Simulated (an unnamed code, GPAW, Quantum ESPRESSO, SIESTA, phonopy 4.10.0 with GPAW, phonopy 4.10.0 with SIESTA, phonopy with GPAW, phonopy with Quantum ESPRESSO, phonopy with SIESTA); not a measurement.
# TaBe (Pm-3m): frozen phonons in the unit cell, part 2 of 2

Is this structure of TaBe (Pm-3m) stable at the zone centre, and do the programs agree?

Quantum ESPRESSO 7.5; DFT PBEsol, scalar-relativistic, plane waves, PseudoDojo norm-conserving pseudopotentials (first level; the others are named where they enter).

So far, highest optical zone-centre mode (no LO-TO term) (cm⁻¹): step 5 (force constants by phonopy, Quantum ESPRESSO PBEsol (own …) 496.

The structure was built from a prototype and need not be the compound's stable phase.

### 7. From forces to phonons, SIESTA PBEsol TZP

Level of this step: DFT PBEsol, numerical atomic orbitals (TZP), PseudoDojo norm-conserving pseudopotentials converted to PSML (phonopy 4.10.0 with SIESTA).

phonons.py

```python
import numpy as np
import phonopy

ph = phonopy.load('phonopy_disp.yaml', produce_fc=False, is_nac=False)
f = np.load('forces.npy')
ph.forces = f - f.mean(axis=1, keepdims=True)
ph.produce_force_constants()
ph.symmetrize_force_constants()
ph.run_qpoints([[0, 0, 0]])
print('THz', np.round(ph.qpoints.frequencies[0], 3))
ph.set_irreps([0, 0, 0], degeneracy_tolerance=0.05)
ph.show_irreps()
```

Run with:

```sh
> python phonons.py
```

Log:

```text
THz [-0.     0.     0.    16.764 16.764 16.764]

-------------------------------
  Irreducible representations
-------------------------------
q-point: [0. 0. 0.]
Point group: m-3m
Point group at q-point: m-3m

Original rotation matrices:

     1         2         3         4         5         6
 --------  --------  --------  --------  --------  --------
  1  0  0  -1  0  0   0 -1  0   0  1  0  -1  0  0   1  0  0
  0  1  0   0 -1  0   1  0  0  -1  0  0   0 -1  0   0  1  0
  0  0  1   0  0 -1   0  0  1   0  0 -1   0  0  1   0  0 -1

     7         8         9        10        11        12
 --------  --------  --------  --------  --------  --------
  0  1  0   0 -1  0   1  0  0  -1  0  0   0 -1  0   0  1  0
 -1  0  0   1  0  0   0 -1  0   0  1  0  -1  0  0   1  0  0
  0  0  1   0  0 -1   0  0 -1   0  0  1   0  0 -1   0  0  1

    13        14        15        16        17        18
 --------  --------  --------  --------  --------  --------
 -1  0  0   1  0  0   0  1  0   0 -1  0   0  0  1   0  0 -1
  0  1  0   0 -1  0   1  0  0  -1  0  0   1  0  0  -1  0  0
  0  0 -1   0  0  1   0  0 -1   0  0  1   0  1  0   0 -1  0

    19        20        21        22        23        24
 --------  --------  --------  --------  --------  --------
  0  0  1   0  0 -1   0  0  1   0  0 -1   0  0  1   0  0 -1
  0 -1  0   0  1  0  -1  0  0   1  0  0   0  1  0   0 -1  0
  1  0  0  -1  0  0   0 -1  0   0  1  0  -1  0  0   1  0  0

    25        26        27        28        29        30
 --------  --------  --------  --------  --------  --------
  0  0 -1   0  0  1   0  0 -1   0  0  1   0  0 -1   0  0  1
  1  0  0  -1  0  0   0 -1  0   0  1  0  -1  0  0   1  0  0
  0 -1  0   0  1  0  -1  0  0   1  0  0   0  1  0   0 -1  0

    31        32        33        34        35        36
 --------  --------  --------  --------  --------  --------
  0  0 -1   0  0  1   0  1  0   0 -1  0   1  0  0  -1  0  0
[...]
37        38        39        40        41        42
 --------  --------  --------  --------  --------  --------
[...]
43        44        45        46        47        48
 --------  --------  --------  --------  --------  --------
[...]
Transformation matrix:

 1.000  0.000  0.000
 0.000  1.000  0.000
 0.000  0.000  1.000

Rotation matrices after transformation matrix:

     E         i        C4        S4       C4^2       sgh
 --------  --------  --------  --------  --------  --------
[...]
C4        S4       C4^2       sgh       C2        sgd
 --------  --------  --------  --------  --------  --------
[...]
C4^2       sgh       C2        sgd       C3        S6
 --------  --------  --------  --------  --------  --------
[...]
C2        sgd       C3        S6        C4        S4
 --------  --------  --------  --------  --------  --------
[...]
C3        S6        C2        sgd       C3        S6
 --------  --------  --------  --------  --------  --------
[...]
C4        S4        C3        S6        C4        S4
 --------  --------  --------  --------  --------  --------
[...]
0  1  0   0 -1  0   0  0  1   0  0 -1   0  0  1   0  0 -1
  1  0  0  -1  0  0   1  0  0  -1  0  0   0 -1  0   0  1  0

    C3        S6        C2        sgd       C3        S6
 --------  --------  --------  --------  --------  --------
  0 -1  0   0  1  0  -1  0  0   1  0  0   0 -1  0   0  1  0
  0  0  1   0  0 -1   0  0  1   0  0 -1   0  0 -1   0  0  1
 -1  0  0   1  0  0   0  1  0   0 -1  0   1  0  0  -1  0  0

    C2        sgd       C3        S6        C4        S4
 --------  --------  --------  --------  --------  --------
 -1  0  0   1  0  0   0  1  0   0 -1  0   1  0  0  -1  0  0
  0  0 -1   0  0  1   0  0 -1   0  0  1   0  0 -1   0  0  1
  0 -1  0   0  1  0  -1  0  0   1  0  0   0  1  0   0 -1  0

Character table:

  1 (  -0.000): T1u
    ( 3,   0.0) ( 3, 180.0) ( 1,   0.0) ( 1, 180.0) ( 1, 180.0) ( 1,   0.0)
    ( 1,   0.0) ( 1, 180.0) ( 1, 180.0) ( 1,   0.0) ( 1, 180.0) ( 1,   0.0)
    ( 1, 180.0) ( 1,   0.0) ( 1, 180.0) ( 1,   0.0) ( 0,   0.0) ( 0,   0.0)
    ( 1, 180.0) ( 1,   0.0) ( 0,   0.0) ( 0,   0.0) ( 1,   0.0) ( 1, 180.0)
    ( 0,   0.0) ( 0,   0.0) ( 1, 180.0) ( 1,   0.0) ( 0,   0.0) ( 0,   0.0)
    ( 1,   0.0) ( 1, 180.0) ( 0,   0.0) ( 0,   0.0) ( 1,   0.0) ( 1, 180.0)
    ( 0,   0.0) ( 0,   0.0) ( 1, 180.0) ( 1,   0.0) ( 0,   0.0) ( 0,   0.0)
    ( 1, 180.0) ( 1,   0.0) ( 0,   0.0) ( 0,   0.0) ( 1,   0.0) ( 1, 180.0)

  4 (  16.764): T1u
    ( 3,   0.0) ( 3, 180.0) ( 1,   0.0) ( 1, 180.0) ( 1, 180.0) ( 1,   0.0)
    ( 1,   0.0) ( 1, 180.0) ( 1, 180.0) ( 1,   0.0) ( 1, 180.0) ( 1,   0.0)
    ( 1, 180.0) ( 1,   0.0) ( 1, 180.0) ( 1,   0.0) ( 0,   0.0) ( 0,   0.0)
    ( 1, 180.0) ( 1,   0.0) ( 0,   0.0) ( 0,   0.0) ( 1,   0.0) ( 1, 180.0)
    ( 0,   0.0) ( 0,   0.0) ( 1, 180.0) ( 1,   0.0) ( 0,   0.0) ( 0,   0.0)
    ( 1,   0.0) ( 1, 180.0) ( 0,   0.0) ( 0,   0.0) ( 1,   0.0) ( 1, 180.0)
    ( 0,   0.0) ( 0,   0.0) ( 1, 180.0) ( 1,   0.0) ( 0,   0.0) ( 0,   0.0)
    ( 1, 180.0) ( 1,   0.0) ( 0,   0.0) ( 0,   0.0) ( 1,   0.0) ( 1, 180.0)
```

Worked out from the results:

| Item | Value |
| --- | --- |
| highest optical zone-centre mode (no LO-TO term) | 559.2 cm⁻¹ |
| lowest optical zone-centre mode | 559.2 cm⁻¹ |

No LO-TO term; unit eigenvectors of the mass-weighted matrix. The modes at Γ (shares of kinetic energy by element, %):

```tsv
mode	frequency (cm⁻¹)	symmetry	Be %	Ta %
1	0.0	T1u	5	95
2	0.0	T1u	5	95
3	0.0	T1u	5	95
4	559.2	T1u	95	5
5	559.2	T1u	95	5
6	559.2	T1u	95	5
```

The highest optical mode goes from 496 cm⁻¹ in the first level to 559 cm⁻¹ in the same cell.

### 8. Side by side: Quantum ESPRESSO PBEsol PseudoDojo 76 (own cell) and SIESTA PBEsol TZP

Both runs label their modes, so like is set beside like.

Worked out from the results:

* root-mean-square difference: 63.05 cm⁻¹
* largest difference: 63.05 cm⁻¹

Optical modes, paired by symmetry label. Frequencies side by side, by row:

```tsv
q (reciprocal lattice)	mode	Quantum ESPRESSO PBEsol PseudoDojo 76 (own cell) (cm⁻¹)	SIESTA PBEsol TZP (cm⁻¹)
0 0 0	4	496.1	559.2
0 0 0	5	496.1	559.2
0 0 0	6	496.1	559.2
```

The largest difference on the solved modes is 63.0 cm⁻¹, 13 % of the first level's highest frequency, on a mode that goes from 496 to 559 cm⁻¹. With one functional a miss of this size is no scatter between programs: it points to the atomic-orbital basis or the pseudopotentials of the second run.

### 9. Displaced cells, GPAW LDA dzp

Atomic orbitals (dzp) on a grid make a smaller and less complete basis than plane waves.

This step: DFT LDA, scalar-relativistic, numerical atomic orbitals (dzp), GPAW PAW setups (GPAW 26.7.0).

forces.py

```python
import os
import numpy as np
from ase.io import read, write
from gpaw import GPAW, FermiDirac
from glob import glob
from ase.parallel import parprint, world

def calculator(label):
    return GPAW(mode='lcao', basis='dzp', h=0.14, xc='LDA', kpts={'size': (14, 14, 14), 'gamma': True},
                occupations=FermiDirac(0.1), convergence={'density': 1e-7}, maxiter=200, txt=label + '.txt')

forces = []
for name in sorted(glob('POSCAR-*')):
    atoms = read(name, format='vasp')
    atoms.calc = calculator(name.replace('POSCAR', 'disp'))
    forces.append(atoms.get_forces())
    parprint(name, 'energy', round(atoms.get_potential_energy(), 6), 'eV  largest force', round(float(abs(forces[-1]).max()), 5), 'eV/A', flush=True)
if world.rank == 0:
    np.save('forces.npy', np.array(forces))
```

POSCAR

```
Be Ta
 1.0000000000000000
     2.9698605999999992    0.0000000000000000    0.0000000000000000
     0.0000000000000000    2.9698605999999992    0.0000000000000000
     0.0000000000000000    0.0000000000000000    2.9698605999999992
 Be  Ta 
   1   1
Direct
  0.0000000000000000  0.0000000000000000  0.0000000000000000
  0.4999999999999999  0.4999999999999999  0.4999999999999999
```

displace.py

```python
import phonopy
from phonopy.interface.calculator import read_crystal_structure, write_supercells_with_displacements

cell, info = read_crystal_structure('POSCAR', interface_mode='vasp')
ph = phonopy.Phonopy(cell, supercell_matrix=[1, 1, 1], primitive_matrix='P')
ph.generate_displacements(distance=0.03)
write_supercells_with_displacements('vasp', ph.supercell, ph.supercells_with_displacements)
ph.save('phonopy_disp.yaml')
print(len(ph.supercells_with_displacements), 'displaced supercells of', len(ph.supercell), 'atoms')
```

Run with:

```sh
> python displace.py
> mpirun -n 4 gpaw python forces.py
```

Log:

```text
POSCAR-001 energy -14.087063 eV  largest force 0.23156 eV/A
POSCAR-002 energy -14.087071 eV  largest force 0.23153 eV/A
```

Numbers from this step:

```yaml
net_force_left_over_by_displaced_cell: 0.00602, 0.00347 eV/Å
```

The largest force component is 0.23 eV/Å.

### 10. Force constants by phonopy, GPAW LDA dzp

phonons.py is that of step 7.

Run with:

```sh
> python phonons.py
```

Log:

```text
THz [-0.    -0.     0.    14.747 14.747 14.747]

-------------------------------
  Irreducible representations
-------------------------------
q-point: [0. 0. 0.]
Point group: m-3m
Point group at q-point: m-3m

Original rotation matrices:

     1         2         3         4         5         6
 --------  --------  --------  --------  --------  --------
  1  0  0  -1  0  0   0 -1  0   0  1  0  -1  0  0   1  0  0
  0  1  0   0 -1  0   1  0  0  -1  0  0   0 -1  0   0  1  0
  0  0  1   0  0 -1   0  0  1   0  0 -1   0  0  1   0  0 -1

     7         8         9        10        11        12
 --------  --------  --------  --------  --------  --------
[...]
13        14        15        16        17        18
 --------  --------  --------  --------  --------  --------
[...]
37        38        39        40        41        42
[...]
43        44        45        46        47        48
[...]
Transformation matrix:

 1.000  0.000  0.000
 0.000  1.000  0.000
 0.000  0.000  1.000

[...]
C4        S4       C4^2       sgh       C2        sgd
[...]
C4^2       sgh       C2        sgd       C3        S6
[...]
C2        sgd       C3        S6        C4        S4
[...]
C3        S6        C2        sgd       C3        S6
[...]
C4        S4        C3        S6        C4        S4
[...]
C3        S6        C2        sgd       C3        S6
 --------  --------  --------  --------  --------  --------
[...]
C2        sgd       C3        S6        C4        S4
 --------  --------  --------  --------  --------  --------
[...]
0  0 -1   0  0  1   0  0 -1   0  0  1   0  0 -1   0  0  1
  0 -1  0   0  1  0  -1  0  0   1  0  0   0  1  0   0 -1  0

Character table:

  1 (  -0.000): T1u
    ( 3,   0.0) ( 3, 180.0) ( 1,   0.0) ( 1, 180.0) ( 1, 180.0) ( 1,   0.0)
    ( 1,   0.0) ( 1, 180.0) ( 1, 180.0) ( 1,   0.0) ( 1, 180.0) ( 1,   0.0)
    ( 1, 180.0) ( 1,   0.0) ( 1, 180.0) ( 1,   0.0) ( 0,   0.0) ( 0,   0.0)
[...]
4 (  14.747): T1u
[...]
( 0,   0.0) ( 0,   0.0) ( 1, 180.0) ( 1,   0.0) ( 0,   0.0) ( 0,   0.0)
    ( 1, 180.0) ( 1,   0.0) ( 0,   0.0) ( 0,   0.0) ( 1,   0.0) ( 1, 180.0)
```

Numbers from this step:

| Quantity | Value |
| --- | --- |
| highest optical zone-centre mode (no LO-TO term) | 491.9 cm⁻¹ |
| lowest optical zone-centre mode | 491.9 cm⁻¹ |

No LO-TO term; unit eigenvectors of the mass-weighted matrix. The modes at Γ (shares of kinetic energy by element, %):

```tsv
mode	frequency (cm⁻¹)	symmetry	Be %	Ta %
1	0.0	T1u	5	95
2	0.0	T1u	5	95
3	0.0	T1u	5	95
4	491.9	T1u	95	5
5	491.9	T1u	95	5
6	491.9	T1u	95	5
```

The highest optical mode goes from 496 cm⁻¹ in the first level to 492 cm⁻¹ in the same cell, which was relaxed with PBEsol and not with LDA.

### 11. Side by side: Quantum ESPRESSO PBEsol PseudoDojo 76 (own cell) and GPAW LDA dzp

Numbers from this step:

- root-mean-square difference: 4.21 cm⁻¹
- largest difference: 4.21 cm⁻¹

Optical modes, paired by symmetry label. Frequencies side by side, by row:

```tsv
q (reciprocal lattice)	mode	Quantum ESPRESSO PBEsol PseudoDojo 76 (own cell) (cm⁻¹)	GPAW LDA dzp (cm⁻¹)
0 0 0	4	496.1	491.9
0 0 0	5	496.1	491.9
0 0 0	6	496.1	491.9
```

The largest difference on the solved modes is 4.2 cm⁻¹, 0.85 % of the first level's highest frequency, on a mode that goes from 496 to 492 cm⁻¹.

### 12. All levels side by side

Results are set side by side.

Optical modes at the zone centre, no LO-TO term. Levels:

```tsv
level	volume (Å³/atom)	highest (cm⁻¹)	median (cm⁻¹)	lowest optical (cm⁻¹)	imaginary modes
Quantum ESPRESSO PBEsol PseudoDojo 76 (own cell)	13.1	496.1	496.1	496.1	0
SIESTA PBEsol TZP	13.1	559.2	559.2	559.2	0
GPAW LDA dzp	13.1	491.9	491.9	491.9	0
```

The highest mode spans 491.9 to 559.2 cm⁻¹ over the rows.

### 13. Summary of results

- space group after relaxation: Pm-3m
- highest and lowest optical mode, Quantum ESPRESSO PBEsol PseudoDojo 76 (own cell): 496 and 496 cm⁻¹
- highest and lowest optical mode, SIESTA PBEsol TZP: 559 and 559 cm⁻¹
- highest and lowest optical mode, GPAW LDA dzp: 492 and 492 cm⁻¹
- highest optical zone-centre mode (no LO-TO term) (first level): 496.1 cm⁻¹

With Quantum ESPRESSO PBEsol the optical modes of TaBe at the zone centre lie at 496 cm⁻¹, so it is stable at Γ. In the first level's cell, GPAW LDA dzp misses Quantum ESPRESSO PBEsol PseudoDojo 76 by 0.85 %, and SIESTA PBEsol TZP, the farthest, misses it by 13 % of its highest frequency (root mean square). SIESTA PBEsol TZP and GPAW LDA dzp stand 14 % apart by the same measure. No row of the table has an imaginary mode at the zone centre; other wavevectors were not solved. These are harmonic frequencies at zero temperature: anharmonic shifts and linewidths and thermal expansion are left out. Spin-orbit coupling is left out, which can matter for the heavy elements here. In a metal the frequencies hang on the k mesh and the smearing, most of all near Kohn anomalies. The runs are without spin polarisation, although the cell has an odd electron count or an open d or f shell, so a magnetic state was not tested. The unnamed code's run uses PAW files made for PBE under another functional. The structure is a hypothetical one, built on a prototype. The electrons are smeared by 0.1 eV in the forces, which acts like an electron temperature; in a metal or semimetal, modes can move by several per cent with it and with the k mesh.

[Host names and launcher messages were left out of these logs when they were recorded.]

[Logs are printed without paths, hosts, clocks, repeated set-up lines and the standing remarks that a program may print on its own settings, such as how far it seeks lower states.]

[Hosts, paths, dates, database ids (printed as entryN), source tags and the programs' standing remarks are cut or masked in the printed files.]
